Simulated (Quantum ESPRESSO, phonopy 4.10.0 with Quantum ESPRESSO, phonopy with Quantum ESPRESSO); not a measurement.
**WSe2, 3 layers: zone-centre modes from displaced atoms**

Is this structure of WSe2, 3 layers stable at the zone centre?

Calculated with Quantum ESPRESSO 7.5; DFT PBEsol+D3, plane waves, GBRV ultrasoft pseudopotentials (first level).

## 1. The structure

The cell holds 9 atoms: 3 W and 6 Se. Its edges and angles: a = 3.280 Å, b = 3.280 Å, c = 31.320 Å, α = 90.0°, β = 90.0°, γ = 120.0°. Vacuum lies along c.

Coordinates:

```cif
data_structure
_symmetry_space_group_name_H-M 'P 1'
_symmetry_Int_Tables_number 1
_cell_length_a 3.2800
_cell_length_b 3.2800
_cell_length_c 31.3200
_cell_angle_alpha 90.000
_cell_angle_beta 90.000
_cell_angle_gamma 120.000
_cell_volume 291.81
loop_
_atom_site_label
_atom_site_type_symbol
_atom_site_fract_x
_atom_site_fract_y
_atom_site_fract_z
_atom_site_occupancy
W1 W 0.33333 0.66667 0.29310 1
W2 W 0.66667 0.33333 0.50000 1
W3 W 0.33333 0.66667 0.70690 1
Se4 Se 0.66667 0.33333 0.34674 1
Se5 Se 0.66667 0.33333 0.23946 1
Se6 Se 0.33333 0.66667 0.55364 1
Se7 Se 0.33333 0.66667 0.44636 1
Se8 Se 0.66667 0.33333 0.76054 1
Se9 Se 0.66667 0.33333 0.65326 1
```

## 2. The level's own cell, Quantum ESPRESSO PBEsol+D3

A level has its own equilibrium cell, which is sought here; levels that aren't relaxed below take the first one's cell. Plane waves with GBRV ultrasoft potentials: the basis doesn't move with the atoms and converges with the cutoff.

The input, relax.py:

```python
import os
import numpy as np
from ase.io import read, write
from ase.calculators.espresso import Espresso, EspressoProfile
from ase.constraints import FixSymmetry
from ase.optimize import BFGS
from ase.filters import FrechetCellFilter

def calculator(label):
    return Espresso(profile=EspressoProfile(command='mpirun -n 16 pw.x -nk 16', pseudo_dir=os.path.abspath('pseudo')), directory=label,
                    pseudopotentials={'W': 'W.upf', 'Se': 'Se.upf'}, kpts=(9, 9, 1),
                    input_data=dict(ecutwfc=54.0, ecutrho=324.0, occupations='smearing', smearing='gaussian', degauss=0.002, conv_thr=1e-10,
                                    mixing_beta=0.7, electron_maxstep=200, tprnfor=True, tstress=True, vdw_corr='dft-d3', dftd3_version=3))

atoms = read('POSCAR')
atoms.set_constraint(FixSymmetry(atoms, symprec=1e-3))
atoms.calc = calculator('relax')
opt = BFGS(FrechetCellFilter(atoms, mask=[1, 1, 0, 0, 0, 1]), trajectory='relax.traj')
if not opt.run(fmax=0.002, steps=80):
    raise RuntimeError('relaxation not converged')
print('cell', atoms.cell.cellpar().round(4), 'volume per atom', round(atoms.get_volume() / len(atoms), 4))
```

The input, POSCAR:

```
W  Se
 1.0000000000000000
     1.6399999999999999   -2.8405633244129582    0.0000000000000000
     1.6399999999999999    2.8405633244129582    0.0000000000000000
     0.0000000000000000    0.0000000000000000   31.3200000000000003
 W   Se 
   3   6
Direct
  0.3333333333333333  0.6666666666666666  0.2931034482758620
  0.6666666666666666  0.3333333333333333  0.5000000000000000
  0.3333333333333333  0.6666666666666666  0.7068965517241380
  0.6666666666666666  0.3333333333333333  0.3467432950191571
  0.6666666666666666  0.3333333333333333  0.2394636015325671
  0.3333333333333333  0.6666666666666666  0.5536398467432950
  0.3333333333333333  0.6666666666666666  0.4463601532567050
  0.6666666666666666  0.3333333333333333  0.7605363984674330
  0.6666666666666666  0.3333333333333333  0.6532567049808430
```

On the command line:

```bash
$ python relax.py
```

The log of the run:

```text
[banners, grids, parts of the stress and lines that vanish by symmetry left out]
[clock times left out]
Step          Energy          fmax
BFGS:    0   -10034.043322        0.334433
BFGS:    1   -10034.049096        0.294289
BFGS:    2   -10034.059280        0.136975
BFGS:    3   -10034.060484        0.122600
[...]
BFGS:   17   -10034.074622        0.003728
BFGS:   18   -10034.074623        0.000392
cell [  3.2534   3.2534  31.32    90.      90.     120.    ] volume per atom 31.9001
```

The job ended after 11 min (16 MPI ranks of Arm Neoverse V2, shared host; 2.9 h of CPU time).

Relaxation path:

```csv
step,energy less that of the first step (eV),largest force (eV/Å),volume (Å³)
1,0.0000,0.2239,291.81
2,-0.0058,0.1585,291.50
3,-0.0160,0.0995,290.18
4,-0.0172,0.1066,289.93
5,-0.0259,0.0801,286.89
6,-0.0262,0.0366,286.72
7,-0.0263,0.0178,286.73
8,-0.0263,0.0207,286.74
9,-0.0265,0.0472,286.77
10,-0.0267,0.0771,286.81
11,-0.0273,0.1192,286.87
12,-0.0283,0.1458,286.96
13,-0.0297,0.1255,287.06
14,-0.0307,0.0719,287.11
15,-0.0311,0.0459,287.10
16,-0.0312,0.0242,287.08
17,-0.0313,0.0134,287.08
18,-0.0313,0.0037,287.09
19,-0.0313,0.0004,287.10
```

```csv
cell as run,before,after,change
a (Å),3.280,3.253,-0.8 %
b (Å),3.280,3.253,-0.8 %
```

The atoms that moved most (Å, along periodic axes as changes of fractional coordinates times the final cell, across vacuum about the mean position):

```csv
atom,dx,dy,dz,length
Se5,0.000,0.000,0.115,0.115
Se8,0.000,0.000,-0.115,0.115
W1,0.000,0.000,0.112,0.112
W3,0.000,0.000,-0.112,0.112
Se4,0.000,0.000,0.110,0.110
Se9,0.000,0.000,-0.110,0.110
```

The relaxed structure:

```cif
data_structure
_symmetry_space_group_name_H-M 'P 1'
_symmetry_Int_Tables_number 1
_cell_length_a 3.2534
_cell_length_b 3.2534
_cell_length_c 31.3200
_cell_angle_alpha 90.000
_cell_angle_beta 90.000
_cell_angle_gamma 120.000
_cell_volume 287.10
loop_
_atom_site_label
_atom_site_type_symbol
_atom_site_fract_x
_atom_site_fract_y
_atom_site_fract_z
_atom_site_occupancy
W1 W 0.33333 0.66667 0.29669 1
W2 W 0.66667 0.33333 0.50000 1
W3 W 0.33333 0.66667 0.70331 1
Se4 Se 0.66667 0.33333 0.35027 1
Se5 Se 0.66667 0.33333 0.24313 1
Se6 Se 0.33333 0.66667 0.55356 1
Se7 Se 0.33333 0.66667 0.44644 1
Se8 Se 0.66667 0.33333 0.75687 1
Se9 Se 0.66667 0.33333 0.64973 1
```

Worked out from the results:

- area per atom: 1.019 Å²

The cutoff is raised for this step, since the stress converges more slowly than the forces and a low one would shrink the cell.

## 3. Forces on displaced atoms, Quantum ESPRESSO PBEsol+D3 (own cell)

At the zone centre all cells move alike, so single atoms of the unit cell are moved, by 0.02 Å along the few directions that symmetry leaves unlike. In this tall cell the chosen directions point almost along c, so the in-plane shifts are only some thousandths of an Å and the in-plane and shear modes carry more noise.

The input, forces.py:

```python
import os
import numpy as np
from ase.io import read, write
from ase.calculators.espresso import Espresso, EspressoProfile
from glob import glob

def calculator(label):
    return Espresso(profile=EspressoProfile(command='mpirun -n 16 pw.x -nk 16', pseudo_dir=os.path.abspath('pseudo')), directory=label,
                    pseudopotentials={'W': 'W.upf', 'Se': 'Se.upf'}, kpts=(9, 9, 1),
                    input_data=dict(ecutwfc=40.0, ecutrho=240.0, occupations='smearing', smearing='gaussian', degauss=0.002, conv_thr=1e-10,
                                    mixing_beta=0.7, electron_maxstep=200, tprnfor=True, tstress=False, vdw_corr='dft-d3', dftd3_version=3))

forces = []
for name in sorted(glob('POSCAR-*')):
    atoms = read(name, format='vasp')
    atoms.calc = calculator(name.replace('POSCAR', 'disp'))
    forces.append(atoms.get_forces())
    print(name, 'energy', round(atoms.get_potential_energy(), 6), 'eV  largest force', round(float(abs(forces[-1]).max()), 5), 'eV/A', flush=True)
np.save('forces.npy', np.array(forces))
```

The input, POSCAR:

```
W  Se
 1.0000000000000000
     1.6267135986826959   -2.8175506022816377    0.0000000000000000
     1.6267135986826959    2.8175506022816377    0.0000000000000000
     0.0000000000000000    0.0000000000000000   31.3200000000000003
 W   Se 
   3   6
Direct
  0.3333333333333334  0.6666666666666667  0.2966913000000000
  0.6666666666666666  0.3333333333333334  0.5000000000000000
  0.3333333333333334  0.6666666666666667  0.7033087000000000
  0.6666666666666666  0.3333333333333334  0.3502677000000000
  0.6666666666666666  0.3333333333333334  0.2431323000000000
  0.3333333333333334  0.6666666666666667  0.5535630000000000
  0.3333333333333334  0.6666666666666667  0.4464370000000000
  0.6666666666666666  0.3333333333333334  0.7568677000000001
  0.6666666666666666  0.3333333333333334  0.6497323000000002
```

The input, displace.py:

```python
import phonopy
from phonopy.interface.calculator import read_crystal_structure, write_supercells_with_displacements

cell, info = read_crystal_structure('POSCAR', interface_mode='vasp')
ph = phonopy.Phonopy(cell, supercell_matrix=[1, 1, 1], primitive_matrix='P')
ph.generate_displacements(distance=0.02)
write_supercells_with_displacements('vasp', ph.supercell, ph.supercells_with_displacements)
ph.save('phonopy_disp.yaml')
print(len(ph.supercells_with_displacements), 'displaced supercells of', len(ph.supercell), 'atoms')
```

On the command line:

```bash
$ python displace.py
$ python forces.py
```

The log of the run:

```text
[banners, grids, parts of the stress and lines that vanish by symmetry left out]
POSCAR-001 energy -10033.83772 eV  largest force 0.60072 eV/A
POSCAR-002 energy -10033.837715 eV  largest force 0.60121 eV/A
[...]
POSCAR-008 energy -10033.840558 eV  largest force 0.32007 eV/A
POSCAR-009 energy -10033.840252 eV  largest force 0.34582 eV/A
```

The job ended after 8.4 min (16 MPI ranks).

The largest force components lie between 0.32 and 0.60 eV/Å. The forces are taken at 40 Ry, well under the cutoff of the relaxation, so they carry a larger basis error.

## 4. From forces to phonons, Quantum ESPRESSO PBEsol+D3 (own cell)

Forces over shifts give the constants, symmetry fills in the rest, and the drift of the forces is removed so that the acoustic modes vanish at Γ.

The input, phonons.py:

```python
import numpy as np
import phonopy

ph = phonopy.load('phonopy_disp.yaml', produce_fc=False, is_nac=False)
f = np.load('forces.npy')
ph.forces = f - f.mean(axis=1, keepdims=True)
ph.produce_force_constants()
ph.symmetrize_force_constants()
ph.run_qpoints([[0, 0, 0]])
print('THz', np.round(ph.qpoints.frequencies[0], 3))
ph.set_irreps([0, 0, 0], degeneracy_tolerance=0.05)
ph.show_irreps()
```

On the command line:

```bash
$ python phonons.py
```

The log of the run:

```text
THz [-0.    -0.    -0.     0.373  0.373  0.607  0.686  0.686  1.04   5.238
  5.238  5.254  5.254  5.278  5.278  7.452  7.452  7.456  7.47   7.47
  7.471  7.471  7.492  7.545  9.288  9.325  9.331]

-------------------------------
  Irreducible representations
-------------------------------
q-point: [0. 0. 0.]
Point group: -6m2
Point group at q-point: -6m2

Original rotation matrices:

     1         2         3         4         5         6
 --------  --------  --------  --------  --------  --------
  1  0  0  -1  1  0   0 -1  0   1  0  0  -1  1  0   0 -1  0
  0  1  0  -1  0  0   1 -1  0   0  1  0  -1  0  0   1 -1  0
  0  0  1   0  0 -1   0  0  1   0  0 -1   0  0  1   0  0 -1

     7         8         9        10        11        12
 --------  --------  --------  --------  --------  --------
  0 -1  0   1  0  0  -1  1  0   0 -1  0   1  0  0  -1  1  0
 -1  0  0   1 -1  0   0  1  0  -1  0  0   1 -1  0   0  1  0
  0  0 -1   0  0  1   0  0 -1   0  0  1   0  0 -1   0  0  1

Transformation matrix:

 1.000 -0.000  0.000
-0.000  1.000  0.000
 0.000  0.000  1.000

Rotation matrices after transformation matrix:

     E        S3        C3        sgh       C3        S3
 --------  --------  --------  --------  --------  --------
  1  0  0  -1  1  0   0 -1  0   1  0  0  -1  1  0   0 -1  0
  0  1  0  -1  0  0   1 -1  0   0  1  0  -1  0  0   1 -1  0
  0  0  1   0  0 -1   0  0  1   0  0 -1   0  0  1   0  0 -1

    C'2       sgv       C'2       sgv       C'2       sgv
 --------  --------  --------  --------  --------  --------
  0 -1  0   1  0  0  -1  1  0   0 -1  0   1  0  0  -1  1  0
 -1  0  0   1 -1  0   0  1  0  -1  0  0   1 -1  0   0  1  0
  0  0 -1   0  0  1   0  0 -1   0  0  1   0  0 -1   0  0  1

Character table:

  1 (  -0.000): Not found. Try adjusting tolerance value in IRREPS.
    ( 3,   0.0) ( 2, 180.0) ( 0,   0.0) ( 1,   0.0) ( 0,   0.0) ( 2, 180.0)
    ( 1, 180.0) ( 1,   0.0) ( 1, 180.0) ( 1,   0.0) ( 1, 180.0) ( 1,   0.0)

  4 (   0.373): E''
    ( 2,   0.0) ( 1,   0.0) ( 1, 180.0) ( 2, 180.0) ( 1, 180.0) ( 1,   0.0)
    ( 0,   0.0) ( 0,   0.0) ( 0,   0.0) ( 0,   0.0) ( 0,   0.0) ( 0,   0.0)

  6 (   0.607): A1'
    ( 1,   0.0) ( 1,   0.0) ( 1,   0.0) ( 1,   0.0) ( 1,   0.0) ( 1,   0.0)
    ( 1,   0.0) ( 1,   0.0) ( 1,   0.0) ( 1,   0.0) ( 1,   0.0) ( 1,   0.0)

  7 (   0.686): E'
    ( 2,   0.0) ( 1, 180.0) ( 1, 180.0) ( 2,   0.0) ( 1, 180.0) ( 1, 180.0)
    ( 0,   0.0) ( 0,   0.0) ( 0,   0.0) ( 0,   0.0) ( 0,   0.0) ( 0,   0.0)

  9 (   1.040): A2''
    ( 1,   0.0) ( 1, 180.0) ( 1,   0.0) ( 1, 180.0) ( 1,   0.0) ( 1, 180.0)
    ( 1, 180.0) ( 1,   0.0) ( 1, 180.0) ( 1,   0.0) ( 1, 180.0) ( 1,   0.0)

 10 (   5.238): Not found. Try adjusting tolerance value in IRREPS.
    ( 6,   0.0) ( 1,   0.0) ( 3, 180.0) ( 2, 180.0) ( 3, 180.0) ( 1,   0.0)
    ( 0,   0.0) ( 0,   0.0) ( 0,   0.0) ( 0,   0.0) ( 0,   0.0) ( 0,   0.0)

 16 (   7.452): Not found. Try adjusting tolerance value in IRREPS.
    ( 8,   0.0) ( 1, 180.0) ( 1, 180.0) ( 2,   0.0) ( 1, 180.0) ( 1, 180.0)
    ( 0,   0.0) ( 2,   0.0) ( 0,   0.0) ( 2,   0.0) ( 0,   0.0) ( 2,   0.0)

 24 (   7.545): A1'
    ( 1,   0.0) ( 1,   0.0) ( 1,   0.0) ( 1,   0.0) ( 1,   0.0) ( 1,   0.0)
    ( 1,   0.0) ( 1,   0.0) ( 1,   0.0) ( 1,   0.0) ( 1,   0.0) ( 1,   0.0)

 25 (   9.288): Not found. Try adjusting tolerance value in IRREPS.
    ( 3,   0.0) ( 1, 180.0) ( 3,   0.0) ( 1, 180.0) ( 3,   0.0) ( 1, 180.0)
    ( 1, 180.0) ( 3,   0.0) ( 1, 180.0) ( 3,   0.0) ( 1, 180.0) ( 3,   0.0)
```

Numbers from this step:

| Item | Value |
| --- | --- |
| highest optical zone-centre mode (no LO-TO term) | 311.3 cm⁻¹ |
| lowest optical zone-centre mode | 12.44 cm⁻¹ |

No LO-TO term; unit eigenvectors of the mass-weighted matrix. The modes at Γ (shares of kinetic energy by element, %):

```csv
mode,frequency (cm⁻¹),W %,Se %
1,0.0,54,46
2,0.0,54,46
3,0.0,54,46
4,12.4,54,46
5,12.4,54,46
6,20.2,54,46
7,22.9,54,46
8,22.9,54,46
9,34.7,54,46
10,174.7,0,100
11,174.7,0,100
12,175.3,0,100
13,175.3,0,100
14,176.1,0,100
15,176.1,0,100
16,248.6,46,54
17,248.6,46,54
18,248.7,0,100
19,249.2,46,54
20,249.2,46,54
21,249.2,46,54
22,249.2,46,54
23,249.9,0,100
24,251.7,0,100
25,309.8,46,54
26,311.1,46,54
27,311.3,46,54
```

Displacements in mode 4 (12.4 cm⁻¹), the largest set to 1:
```
W1   0.99  0.16  0.00
W2   0.00  0.00  0.00
W3  -0.99 -0.16  0.00
Se4  0.98  0.16  0.00
Se5  1.00  0.16  0.00
Se6 -0.02  0.00  0.00
Se7  0.02  0.00  0.00
Se8 -1.00 -0.16  0.00
Se9 -0.98 -0.16  0.00
```

Displacements in mode 20 (249.2 cm⁻¹), the largest set to 1:
```
W1  -0.42 -0.85  0.00
W2   0.00  0.00  0.00
W3   0.42  0.85  0.00
Se4  0.48  0.98  0.00
Se5  0.49  1.00  0.00
Se6  0.00  0.00  0.00
Se7  0.00  0.00  0.00
Se8 -0.49 -1.00  0.00
Se9 -0.48 -0.98  0.00
```

The lowest optical mode at Γ lies at 12 cm⁻¹. The 6 lowest optical modes, in which whole layers slide or breathe, lie at 12, 20, 23 and 35 cm⁻¹.

## 5. The level's own cell, Quantum ESPRESSO LDA

A level has its own equilibrium cell, which is sought here; levels that aren't relaxed below take the first one's cell. Plane waves with JTH PAW potentials: the basis doesn't move with the atoms and converges with the cutoff.

The potential files change with the level, under the same file names as before.

This step: DFT LDA, scalar-relativistic, plane waves, JTH PAW pseudopotentials (Quantum ESPRESSO 7.5).

Changes to relax.py since step 2:

```diff
@@ -11,4 +11,4 @@
                     pseudopotentials={'W': 'W.upf', 'Se': 'Se.upf'}, kpts=(9, 9, 1),
-                    input_data=dict(ecutwfc=54.0, ecutrho=324.0, occupations='smearing', smearing='gaussian', degauss=0.002, conv_thr=1e-10,
-                                    mixing_beta=0.7, electron_maxstep=200, tprnfor=True, tstress=True, vdw_corr='dft-d3', dftd3_version=3))
+                    input_data=dict(ecutwfc=54.0, ecutrho=270.0, occupations='smearing', smearing='gaussian', degauss=0.002, conv_thr=1e-10,
+                                    mixing_beta=0.7, electron_maxstep=200, tprnfor=True, tstress=True))
```

POSCAR is that of step 3.

On the command line:

```bash
$ python relax.py
```

The log of the run:

```text
[banners, grids, parts of the stress and lines that vanish by symmetry left out]
[clock times left out]
Step          Energy          fmax
BFGS:    0   -45201.914516        0.249146
BFGS:    1   -45201.918673        0.170159
BFGS:    2   -45201.923131        0.020687
BFGS:    3   -45201.923155        0.011492
[...]
BFGS:   13   -45201.923824        0.005776
BFGS:   14   -45201.923827        0.001489
cell [  3.2505   3.2505  31.32    90.      90.     120.    ] volume per atom 31.843
```

It took 6.5 min on 16 MPI ranks.

The steps of the relaxation:

```csv
step,energy less that of the first step (eV),largest force (eV/Å),volume (Å³)
1,0.0000,0.2491,287.10
2,-0.0042,0.1702,287.00
3,-0.0086,0.0207,286.73
4,-0.0086,0.0115,286.74
5,-0.0086,0.0086,286.73
6,-0.0087,0.0126,286.73
7,-0.0087,0.0279,286.73
8,-0.0087,0.0429,286.71
9,-0.0089,0.0599,286.68
10,-0.0090,0.0603,286.64
11,-0.0092,0.0338,286.58
12,-0.0093,0.0184,286.58
13,-0.0093,0.0083,286.58
14,-0.0093,0.0058,286.58
15,-0.0093,0.0015,286.59
```

```csv
cell as run,before,after,change
a (Å),3.253,3.251,-0.1 %
b (Å),3.253,3.251,-0.1 %
```

The atoms that moved most (Å, along periodic axes as changes of fractional coordinates times the final cell, across vacuum about the mean position):

```csv
atom,dx,dy,dz,length
Se4,0.000,0.000,-0.047,0.047
Se9,0.000,0.000,0.047,0.047
W3,0.000,0.000,0.037,0.037
W1,0.000,0.000,-0.037,0.037
Se5,0.000,0.000,-0.024,0.024
Se8,0.000,0.000,0.024,0.024
Se7,0.000,0.000,0.010,0.010
Se6,0.000,0.000,-0.010,0.010
```

Final coordinates:

```xyz
9
Lattice="1.6253 -2.8150 0.0000 1.6253 2.8150 0.0000 0.0000 0.0000 31.3200" Properties=species:S:1:pos:R:3
W     1.6253    0.9383    9.2555
W     1.6253   -0.9383   15.6600
W     1.6253    0.9383   22.0645
Se    1.6253   -0.9383   10.9238
Se    1.6253   -0.9383    7.5910
Se    1.6253    0.9383   17.3278
Se    1.6253    0.9383   13.9922
Se    1.6253   -0.9383   23.7290
Se    1.6253   -0.9383   20.3962
```

Worked out from the results:

| Item | Value |
| --- | --- |
| area per atom | 1.017 Å² |

The cutoff is raised for this step, since the stress converges more slowly than the forces and a low one would shrink the cell.

## 6. Forces on displaced atoms, Quantum ESPRESSO LDA (own cell)

In this tall cell the chosen directions point almost along c, so the in-plane shifts are only some thousandths of an Å and the in-plane and shear modes carry more noise.

Changes to forces.py since step 3:

```diff
@@ -9,4 +9,4 @@
                     pseudopotentials={'W': 'W.upf', 'Se': 'Se.upf'}, kpts=(9, 9, 1),
-                    input_data=dict(ecutwfc=40.0, ecutrho=240.0, occupations='smearing', smearing='gaussian', degauss=0.002, conv_thr=1e-10,
-                                    mixing_beta=0.7, electron_maxstep=200, tprnfor=True, tstress=False, vdw_corr='dft-d3', dftd3_version=3))
+                    input_data=dict(ecutwfc=40.0, ecutrho=200.0, occupations='smearing', smearing='gaussian', degauss=0.002, conv_thr=1e-10,
+                                    mixing_beta=0.7, electron_maxstep=200, tprnfor=True, tstress=False))
```

The input, POSCAR:

```
W  Se
 1.0000000000000000
     1.6252568924505992   -2.8150275130759450    0.0000000000000000
     1.6252568924505992    2.8150275130759450    0.0000000000000000
     0.0000000000000000    0.0000000000000000   31.3200000000000003
 W   Se 
   3   6
Direct
  0.3333333333333333  0.6666666666666666  0.2955143000000001
  0.6666666666666666  0.3333333333333333  0.5000000000000000
  0.3333333333333333  0.6666666666666666  0.7044857000000001
  0.6666666666666666  0.3333333333333333  0.3487811000000000
  0.6666666666666666  0.3333333333333333  0.2423693000000000
  0.3333333333333333  0.6666666666666666  0.5532508000000000
  0.3333333333333333  0.6666666666666666  0.4467492000000000
  0.6666666666666666  0.3333333333333333  0.7576307000000000
  0.6666666666666666  0.3333333333333333  0.6512189000000002
```

displace.py is that of step 3.

On the command line:

```bash
$ python displace.py
$ python forces.py
```

The log of the run:

```text
[banners, grids, parts of the stress and lines that vanish by symmetry left out]
POSCAR-001 energy -45201.856782 eV  largest force 0.60157 eV/A
POSCAR-002 energy -45201.856759 eV  largest force 0.6035 eV/A
[...]
POSCAR-008 energy -45201.859528 eV  largest force 0.32577 eV/A
POSCAR-009 energy -45201.859401 eV  largest force 0.34226 eV/A
```

The job ended after 6.6 min (16 MPI ranks; 1.8 h of CPU time).

The largest force components lie between 0.33 and 0.60 eV/Å. The forces are taken at 40 Ry, well under the cutoff of the relaxation, so they carry a larger basis error.

(Part 1 of 2 ends here.)

[Host names and launcher messages were left out of these logs when they were recorded.]

[Logs are printed without paths, hosts, clocks, repeated set-up lines and the standing remarks that a program may print on its own settings, such as how far it seeks lower states.]

[Hosts, paths, dates, database ids (printed as entryN), source tags and the programs' standing remarks are cut or masked in the printed files.]
